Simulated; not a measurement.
# Simulated STM of Ni(110)-(2x1)-O, longbridge site, part 3 of 4

Aim: Tersoff-Hamann images and vacuum spectra of Ni(110)-(2x1)-O, longbridge site.

Plane-wave DFT, LDA, built-in PAW (the session's first sound run).

So far, work function, upper face (eV): step 2 (relaxation) 4.85.

## (3) Band densities for the images (continued)

Level of this step: plane-wave DFT, LDA, built-in PAW; Tersoff-Hamann images.

Band density in the cb plane at fractional x = 0.500, with atoms of Ni and O within 0.2 Å of it.

Ten steps, logarithmic in the rise over the least value, from '0' (0.0 Å⁻³) to '9' (2.0 Å⁻³), each cell a mean:
```
00000000000111000111145520000000000000000000
00000000002453101354112210000000000000000000
00000000014896202698410000000000000000000000
00000000014896202698410000000000000000000000
00000000002453101355200000000000000000000000
00000000000111001111000000000000000000000000
00000000000000000110000000000000000000000000
00000000001232001233100000000000000000000000
00000000013675202587310000000000000000000000
00000000014896202699510000000000000000000000
00000000013675201576311100000000000000000000
00000000001232000232134320000000000000000000
00000000000000000000145530000000000000000000
```
Columns run along c (16.0 Å, from fractional 0.24 to 0.94 of the cell), rows up along b (5.0 Å). Atoms in or near the plane, at fractional coordinates: Ni at (0.43, 0.25), Ni at (0.43, 0.75), Ni at (0.53, 0.25), Ni at (0.53, 0.75), O at (0.59, 0.00).

By hand: a state at energy E under a flat barrier decays with κ = 0.512 √(barrier in eV) Å⁻¹. For the window at +0.05 V the mean barrier is 4.85 − (+0.03) = 4.83 eV, so κ = 1.13 Å⁻¹ for states at the zone centre; the fit gives 1.25 Å⁻¹. It is larger, as for states with momentum along the surface, which decay faster.

Over the biases and setpoints the corrugation runs from 0.17 to 0.52 Å.

## (4) Another functional: hamiltonian.xc = "r2scan"

This step: plane-wave DFT, r2SCAN, built-in PAW; Tersoff-Hamann images, but for the change named below.

The geometry is kept and the functional is r2SCAN; other changes against the main runs: but for the change named below files and cutoff 420 → 500.

input.yaml

```yaml
crystal:
  lattice:
    - [3.52, 0.0, 0.0]
    - [0.0, 4.9780317396, 0.0]
    - [0.0, 0.0, 22.7884637231]
  atoms:
    - { symbol: Ni, position: [0.0, 0.0, 0.3729957448], spin: 0.7 }
    - { symbol: Ni, position: [0.0, 0.5, 0.3729957448], spin: 0.7 }
    - { symbol: Ni, position: [0.5, 0.25, 0.4276070583], spin: 0.7 }
    - { symbol: Ni, position: [0.5, 0.75, 0.4276070583], spin: 0.7 }
    - { symbol: Ni, position: [0.0, 0.0, 0.4758974584], spin: 0.7 }
    - { symbol: Ni, position: [0.0, 0.5, 0.4757773321], spin: 0.7 }
    - { symbol: Ni, position: [0.5, 0.2547966869, 0.5322194727], spin: 0.7 }
    - { symbol: Ni, position: [0.5, 0.7452033131, 0.5322194727], spin: 0.7 }
    - { symbol: Ni, position: [0.0, 0.0, 0.5872047387], spin: 0.7 }
    - { symbol: Ni, position: [0.0, 0.5, 0.5764839011], spin: 0.7 }
    - { symbol: O, position: [0.5, 0.0, 0.5935616675] }
magnetization:
  spin_polarized: true
kpoints:
  mp_grid: { grid: [18, 12, 1] }
hamiltonian:
  xc: r2scan
scf:
  occupations: { method: fermi_dirac, width: 0.05 }
  convergence: { dr2_threshold: 1.0e-09 }
  n_extra_bands: 23
efield:
  axis: 3
  dipole_correction: true
  ramp_position: 0.97
  ramp_width: 0.06
output:
  band_densities: [{ e_range: [-0.4, 0] }, { e_range: [0, 0.4] }]
  write_potential: true
  write_density: true
  volumetric_format: npy
```

Run with:

```
$ dft run input.yaml --threads 8 --pin off --max-ram 12288MiB --backend cpu --events-out ev --progress --plain --runs-dir out
```

Numbers of over 12 decimals in the logs are rounded to 6 here.

The program printed:

```text
[...]
Crystal: 11 atoms, lattice volume = 399.315 Å³
Basis set: ecut = 500 eV, 10165 PW (Γ), exchange–correlation on 108×160×720 points (64 copies of the dense FFT grid, shifted against one another)
Bands: 116, of which v1, the nominal top of the filled ones, is band 93 counted from 1 (92 counted from 0)
Symmetry: 4 space group operations
k-points: 70 of 216
[...]
Starting moments: Σ|m| = 7 μB on 10 of 11 sites
[...]
SCF iter   1: F=—  HF=-59002.834999 eV  |F-HF|=—  |Δ(HF+E_count)|=         —  Δρ=3.03e-2 (↑2.81e-2 ↓3.03e-2)  dr2=1.34e1  dr2_τ=1.47e-1  dr2_m=1.44e0  M=8.159 μB ∫|m|=8.603 μB  β_m=1.00  ethr=3.10e-3  p=-0.000 e·Å  D=-4.70e-8 V/Å  ΔV_dip=0.00 eV  dr2_dipole=1.41e-2  V_vac-E_F(+/−)=7.33/7.33 eV  ⟨swp⟩=9.6  Hψ=84582  notcnv=0  defer=674
[...]
SCF iter  34: F=-59015.342146 eV  HF=-59015.342146 eV  |F-HF|=5.97e-10  |Δ(HF+E_count)|=   2.20e-9  Δρ=3.16e-7 (↑1.32e-7 ↓3.16e-7)  dr2=8.04e-10  dr2_τ=1.03e-12  dr2_m=5.51e-11  M=7.309 μB ∫|m|=8.824 μB  ethr=1.00e-12  p=-0.016 e·Å  D=-7.14e-3 V/Å  ΔV_dip=0.16 eV  dr2_dipole=1.03e-11  V_vac-E_F(+/−)=4.39/4.23 eV  ⟨swp⟩=6.1  Hψ=46349  notcnv=0
SCF 1 converged in 34 iterations: F = -59015.342146 eV  dr2 = 8.04e-10
[...]
this state was not tested for a lower state beside it, because the mixer in use, unlike msr1, does not test its closes by its own steps (another_mixer; see scf.mixing.algorithm and scf.lower_state_search)
SCF converged after 34 iterations
an eigenvalue changed by more than its tolerance at an iteration that met the thresholds in force, so the SCF went on 2 times, its first undamped step at iteration 33: the last check found none over its tolerance
Magnetization: 7.3090 μB (96.6545 up, 89.3455 down)
Absolute magnetization: 8.8323 μB (∫|ρ↑−ρ↓|, with the PAW one-centre terms)
[...]
Per-site moments (μB) at R_I (Å): [(0.921331, 0.967301), (0.935012, 0.966172), (0.811182, 0.983431), (0.811182, 0.983431), (0.821781, 0.967301), (0.818629, 0.946666), (0.735648, 0.778622), (0.735648, 0.778622), (0.298505, 0.728455), (0.842971, 0.946666), (0.122103, 0.728455)]
Free energy (F): -59015.342146 eV
[...]
Internal energy: -59015.246860 eV  (E = F + TS)
E sigma→0 (E₀):  -59015.294503 eV
Entropy (-TS):   -0.095285 eV (-8.662 meV/atom)
Fermi energy:    2.075635 eV
Dipole field:    D = -0.007139 V/Å  (p = -0.015753 e·Å, saw-weighted, corrected)
Work function:   Φ+ = 4.3936 eV   Φ− = 4.2309 eV
[...]
--- Band table (eV; the first three rows and the last of 140) ---
  k-point 0 ↑: bands = [... 89 lower, 0.9806, 1.0107, 1.1110, 1.1236, 1.1832, 1.1883, 1.2847, 2.2853, ... 19 higher]
  k-point 1 ↑: bands = [... 89 lower, 0.9786, 1.0099, 1.0886, 1.1100, 1.1492, 1.2077, 1.2858, 2.1902, ... 19 higher]
  k-point 2 ↑: bands = [... 89 lower, 0.9968, 1.0138, 1.0148, 1.0728, 1.1179, 1.2117, 1.2914, 1.7524, ... 19 higher]
  k-point 69 ↓: bands = [... 89 lower, 1.8639, 2.3036, 2.3821, 2.5356, 2.5915, 2.6005, 2.6685, 2.9677, ... 19 higher]
--- Band densities, each state counted as filled ---
  window                                       electrons  max residual (eV)  cut levels
  e_range: [-0.4, 0]                 0.597222 + 4.814815             3.9e-6           0
  e_range: [0, 0.4]                  0.768519 + 3.847222             6.2e-6           0
```

Run time: 26 min. Hardware: 8 threads of Arm Neoverse N1, shared host; peak memory 9.2 GiB; 3.4 h of CPU time.

This step gave:

* energy at zero smearing: -59015.2945 eV
* total moment: 7.309 μB
* work function, upper face: 4.394 eV
* work function, lower face: 4.231 eV
* dipole along the normal: -0.01575 e·Å
* decay constant at -0.4 V: 1.287 Å⁻¹
* decay constant at +0.4 V: 1.134 Å⁻¹
* step between the vacuum levels: 0.1627 eV

Tip height over the top atom over a1 and a2. Constant current at the density 1.344e-05 e/Å^3, sample bias -0.4 V.

Values in Å, 12 rows by 16 columns, each cell a mean:
```
3.29 3.27 3.24 3.19 3.12 3.04 2.95 2.89 2.88 2.91 2.99 3.07 3.15 3.21 3.26 3.28
3.23 3.22 3.18 3.13 3.06 2.98 2.89 2.84 2.82 2.85 2.93 3.01 3.09 3.16 3.20 3.22
3.14 3.12 3.09 3.04 2.97 2.89 2.81 2.76 2.74 2.78 2.85 2.92 3.00 3.07 3.11 3.13
3.02 3.00 2.98 2.93 2.87 2.80 2.73 2.69 2.68 2.70 2.76 2.83 2.89 2.95 2.99 3.01
2.93 2.92 2.90 2.86 2.81 2.75 2.70 2.66 2.66 2.68 2.72 2.78 2.83 2.88 2.91 2.93
2.89 2.88 2.86 2.83 2.78 2.74 2.69 2.66 2.65 2.67 2.71 2.76 2.80 2.84 2.87 2.89
2.91 2.90 2.88 2.84 2.79 2.75 2.70 2.66 2.65 2.67 2.72 2.76 2.81 2.86 2.89 2.91
2.98 2.97 2.94 2.90 2.84 2.78 2.72 2.68 2.67 2.69 2.74 2.80 2.86 2.92 2.95 2.98
3.09 3.07 3.04 2.99 2.92 2.85 2.77 2.72 2.71 2.74 2.80 2.88 2.95 3.01 3.05 3.08
3.20 3.19 3.15 3.10 3.03 2.95 2.87 2.81 2.79 2.83 2.90 2.98 3.06 3.13 3.17 3.19
3.27 3.26 3.22 3.17 3.10 3.02 2.94 2.88 2.86 2.90 2.97 3.05 3.13 3.20 3.24 3.26
3.30 3.29 3.26 3.20 3.13 3.05 2.97 2.91 2.89 2.93 3.00 3.09 3.16 3.23 3.27 3.30
```
Columns: a1 from 0 to 0.963; rows upwards: a2 from 0 to 0.95.

Tip height over the top atom over a1 and a2. Constant current at the density 1.034e-05 e/Å^3, sample bias -0.4 V, tip polarisation 0.4 along the up spin.

Ten even steps from '_' (2.68 Å) to '@' (3.29 Å):
```
@@@@@@@@%%%%####**++====--------====++**####%%%%@@@@@@
@@@@@@%%%%%%##****++==------------==++****##%%%%%%@@@@
%%%%%%%%####****++==----::::::::----==++****####%%%%%%
%%%%######****++==----::::....::::----==++****######%%
####******++++==----::....____....::----==++++******##
****++++++====----::....________....::----====++++++**
++++++======----::....____________....::----======++++
========------::::..________________..::::------======
======------::::....________________....::::------====
====--------::::....________________....::::--------==
======------::::....________________....::::------====
========------::::..________________..::::------======
++++++======----::....____________....::----======++++
****++++++====----::....________....::----====++++++**
####******++++==----::....____....::----==++++******##
%%%%######****++==----::::....::::----==++****######%%
%%%%%%%%####****++==----::::::::----==++****####%%%%%%
@@@@@@%%%%%%##****++==------------==++****##%%%%%%@@@@
@@@@@@@@%%%%####**++====--------====++**####%%%%@@@@@@
@@@@@@@@@@%%%%##**++++==--------==++++**##%%%%@@@@@@@@
```
Columns: a1 from 0 to 0.963; rows upwards: a2 from 0 to 0.95.

Tip height over the top atom over a1 and a2. Constant current at the density 2.687e-05 e/Å^3, sample bias +0.4 V.

Ten even steps from '0' (2.83 Å) to '9' (3.11 Å):
```
888776543210000001234567788
888776543210000001234567788
888776543211000011234567788
888776543321000012334567788
888776654322111122345667788
888877655433222233455677888
999887765544333344556778899
999988776555444455567788999
999998877655555555677889999
999998877665555556677889999
999998877655555555677889999
999988776555444455567788999
999887765544333344556778899
888877655433222233455677888
888776654322111122345667788
888776543321000012334567788
888776543211000011234567788
888776543210000001234567788
888776543210000001234567788
888776543210000001234567788
```
Columns: a1 from 0 to 0.963; rows upwards: a2 from 0 to 0.95.

Tip height over the top atom over a1 and a2. Constant current at the density 2.730e-05 e/Å^3, sample bias +0.4 V, tip polarisation 0.4 along the up spin.

Ten even steps from '_' (2.74 Å) to '@' (3.14 Å):
```
########**++++==--::..____________..::--==++++**######
########****++==--::....________....::--==++****######
########****++==----::....____....::----==++****######
%%%%######**++++==--::::........::::--==++++**######%%
%%%%%%######**++++==------::::------==++++**######%%%%
%%%%%%%%%%####****++================++****####%%%%%%%%
@@@@@@%%%%%%####****++++++++++++++++****####%%%%%%@@@@
@@@@@@@@@@%%%%######****************######%%%%@@@@@@@@
@@@@@@@@@@@@%%%%######************######%%%%@@@@@@@@@@
@@@@@@@@@@@@%%%%%%######********######%%%%%%@@@@@@@@@@
@@@@@@@@@@@@%%%%######************######%%%%@@@@@@@@@@
@@@@@@@@@@%%%%######****************######%%%%@@@@@@@@
@@@@@@%%%%%%####****++++++++++++++++****####%%%%%%@@@@
%%%%%%%%%%####****++================++****####%%%%%%%%
%%%%%%######**++++==------::::------==++++**######%%%%
%%%%######**++++==--::::........::::--==++++**######%%
########****++==----::....____....::----==++****######
########****++==--::....________....::--==++****######
########**++++==--::..____________..::--==++++**######
########**++++==--::..____________..::--==++++**######
```
Columns: a1 from 0 to 0.963; rows upwards: a2 from 0 to 0.95.

Site moment by atom:

| atom | site moment (μB) |
| --- | --- |
| Ni1 | 0.921 |
| Ni2 | 0.935 |
| Ni3 | 0.811 |
| Ni4 | 0.811 |
| Ni5 | 0.822 |
| Ni6 | 0.819 |
| Ni7 | 0.736 |
| Ni8 | 0.736 |
| Ni9 | 0.299 |
| Ni10 | 0.843 |
| O11 | 0.122 |

The work function comes to 4.39 eV, -0.46 eV from the first level.

## (5) Another functional: hamiltonian.xc = "rpbe"

This step: plane-wave DFT, RPBE, built-in PAW; Tersoff-Hamann images, but for the change named below.

The geometry is kept and the functional is RPBE; other changes against the main runs: but for the change named below files.

input.yaml, as its differences from that of step 4:

```diff
@@ -22,3 +22,3 @@
 hamiltonian:
-  xc: r2scan
+  xc: rpbe
 scf:
```

The program printed:

```text
[...]
Crystal: 11 atoms, lattice volume = 399.315 Å³
Basis set: ecut = 420 eV, 7799 PW (Γ)
Bands: 116, of which v1, the nominal top of the filled ones, is band 93 counted from 1 (92 counted from 0)
Symmetry: 4 space group operations
k-points: 70 of 216
[...]
Starting moments: Σ|m| = 7 μB on 10 of 11 sites
[...]
SCF iter   1: F=—  HF=-59000.716218 eV  |F-HF|=—  |Δ(HF+E_count)|=         —  Δρ=3.60e-2 (↑2.97e-2 ↓3.60e-2)  dr2=1.38e1  dr2_m=2.12e0  M=8.700 μB ∫|m|=9.094 μB  β_m=1.00  ethr=3.10e-3  p=0.000 e·Å  D=3.85e-6 V/Å  ΔV_dip=-0.00 eV  dr2_dipole=7.10e-3  V_vac-E_F(+/−)=6.82/6.82 eV  ⟨swp⟩=9.7  Hψ=83245  notcnv=0  defer=648
[...]
SCF iter  20: F=-59010.956538 eV  HF=-59010.956538 eV  |F-HF|=6.55e-11  |Δ(HF+E_count)|=  9.46e-11  Δρ=1.44e-7 (↑4.94e-8 ↓1.44e-7)  dr2=1.70e-10  dr2_m=1.35e-11  M=6.455 μB ∫|m|=7.332 μB  ethr=1.00e-12  p=-0.004 e·Å  D=-1.71e-3 V/Å  ΔV_dip=0.04 eV  dr2_dipole=2.09e-11  V_vac-E_F(+/−)=4.24/4.20 eV  ⟨swp⟩=13.1  Hψ=65933  notcnv=0
SCF 1 converged in 20 iterations: F = -59010.956538 eV  dr2 = 1.70e-10
[...]
SCF converged after 20 iterations
Magnetization: 6.4552 μB (96.2276 up, 89.7724 down)
Absolute magnetization: 7.3381 μB (∫|ρ↑−ρ↓|, with the PAW one-centre terms)
[...]
Per-site moments (μB) at R_I (Å): [(0.780314, 0.967301), (0.801569, 0.966172), (0.698669, 0.983431), (0.698669, 0.983431), (0.747736, 0.967301), (0.729757, 0.946666), (0.569048, 0.778622), (0.569048, 0.778622), (0.300464, 0.728455), (0.729777, 0.946666), (0.104093, 0.728455)]
Free energy (F): -59010.956538 eV
[...]
Internal energy: -59010.832846 eV  (E = F + TS)
E sigma→0 (E₀):  -59010.894692 eV
Entropy (-TS):   -0.123692 eV (-11.245 meV/atom)
Fermi energy:    2.216515 eV
Dipole field:    D = -0.001702 V/Å  (p = -0.003757 e·Å, saw-weighted, corrected)
Work function:   Φ+ = 4.2419 eV   Φ− = 4.2031 eV
[...]
--- Band table (eV; the first three rows and the last of 140) ---
  k-point 0 ↑: bands = [... 89 lower, 1.5016, 1.6170, 1.6216, 1.6360, 1.6646, 1.7398, 1.7649, 2.4904, ... 19 higher]
  k-point 1 ↑: bands = [... 89 lower, 1.5133, 1.5896, 1.6063, 1.6321, 1.6708, 1.7412, 1.7555, 2.4590, ... 19 higher]
  k-point 2 ↑: bands = [... 89 lower, 1.5102, 1.5331, 1.5888, 1.5944, 1.6869, 1.7364, 1.7551, 2.1956, ... 19 higher]
  k-point 69 ↓: bands = [... 89 lower, 2.0040, 2.3797, 2.4726, 2.5144, 2.5306, 2.6713, 2.6913, 3.0974, ... 19 higher]
--- Band densities, each state counted as filled ---
  window                                       electrons  max residual (eV)  cut levels
  e_range: [-0.4, 0]                 1.291667 + 6.393519             4.2e-6           0
  e_range: [0, 0.4]                  0.837963 + 5.393519             1.1e-5           0
```

It took 7.2 min on 8 threads; peak memory 6.7 GiB; 57 min of CPU time.

This step gave:

```yaml
energy_at_zero_smearing: -59010.8947 eV
total_moment: 6.455 μB
work_function_upper_face: 4.242 eV
work_function_lower_face: 4.203 eV
dipole_along_the_normal: -0.003757 e·Å
decay_constant_at_minus_0p4_v: 1.223 Å⁻¹
decay_constant_at_plus_0p4_v: 1.077 Å⁻¹
step_between_the_vacuum_levels: 0.03880 eV
```

Tip height over the top atom over a1 and a2. Constant current at the density 2.579e-05 e/Å^3, sample bias -0.4 V.

Ten even steps from '0' (2.81 Å) to '9' (3.21 Å):
```
999887654321112345678899
998876543211111234567889
888766543210001234566788
777655432100000123455677
666554322100000122345566
555544322100000122344555
555544322110001122344555
555444332211111223344455
555444332211111223344455
555444332211111223344455
555544322110001122344555
555544322100000122344555
666554322100000122345566
777655432100000123455677
888766543210001234566788
998876543211111234567889
999887654321112345678899
999987654321112345678999
```
Columns: a1 from 0 to 0.958; rows upwards: a2 from 0 to 0.944.

Tip height over the top atom over a1 and a2. Constant current at the density 2.287e-05 e/Å^3, sample bias -0.4 V, tip polarisation 0.4 along the up spin.

Ten even steps from '0' (2.81 Å) to '9' (3.20 Å):
```
999887654321112345678899
998876543221112234567889
888766543210001234566788
777665432100000123456677
666654322100000122345666
665554322100000122345556
655544322110001122344555
555544332111011123344555
555544332111111123344555
555544332111011123344555
655544322110001122344555
665554322100000122345556
666654322100000122345666
777665432100000123456677
888766543210001234566788
998876543221112234567889
999887654321112345678899
999987654322122345678999
```
Columns: a1 from 0 to 0.958; rows upwards: a2 from 0 to 0.944.

Tip height over the top atom over a1 and a2. Constant current at the density 4.500e-05 e/Å^3, sample bias +0.4 V.

Ten even steps from '0' (2.78 Å) to '9' (3.13 Å):
```
999876543100000134567899
998876543100000134567889
998876543210001234567889
988876543210001234567888
998876543221112234567889
999887654332223345678899
999887665433333456678899
999988765543334556788999
999988765544444556788999
999988765543334556788999
999887665433333456678899
999887654332223345678899
998876543221112234567889
988876543210001234567888
998876543210001234567889
998876543100000134567889
999876543100000134567899
999876543100000134567899
```
Columns: a1 from 0 to 0.958; rows upwards: a2 from 0 to 0.944.

Tip height over the top atom over a1 and a2. Constant current at the density 4.362e-05 e/Å^3, sample bias +0.4 V, tip polarisation 0.4 along the up spin.

Ten even steps from '0' (2.76 Å) to '9' (3.14 Å):
```
888776542100000124567788
888776542110001124567788
888776543210001234567788
888776543211111234567788
888876654322222345667888
999887655433333455678899
999988765544444556788999
999988776554445567788999
999998776555555567789999
999988776554445567788999
999988765544444556788999
999887655433333455678899
888876654322222345667888
888776543211111234567788
888776543210001234567788
888776542110001124567788
888776542100000124567788
888776542100000124567788
```
Columns: a1 from 0 to 0.958; rows upwards: a2 from 0 to 0.944.

Site moment by atom:

| atom | site moment (μB) |
| --- | --- |
| Ni1 | 0.780 |
| Ni2 | 0.802 |
| Ni3 | 0.699 |
| Ni4 | 0.699 |
| Ni5 | 0.748 |
| Ni6 | 0.730 |
| Ni7 | 0.569 |
| Ni8 | 0.569 |
| Ni9 | 0.300 |
| Ni10 | 0.730 |
| O11 | 0.104 |

The work function comes to 4.24 eV, -0.61 eV from the first level.

(Part 3 of 4 ends here.)

[Logs are printed without paths, hosts, clocks, repeated set-up lines and the standing remarks that a program may print on its own settings, such as how far it seeks lower states.]

[Hosts, paths, dates, database ids (printed as entryN), source tags and the programs' standing remarks are cut or masked in the printed files.]
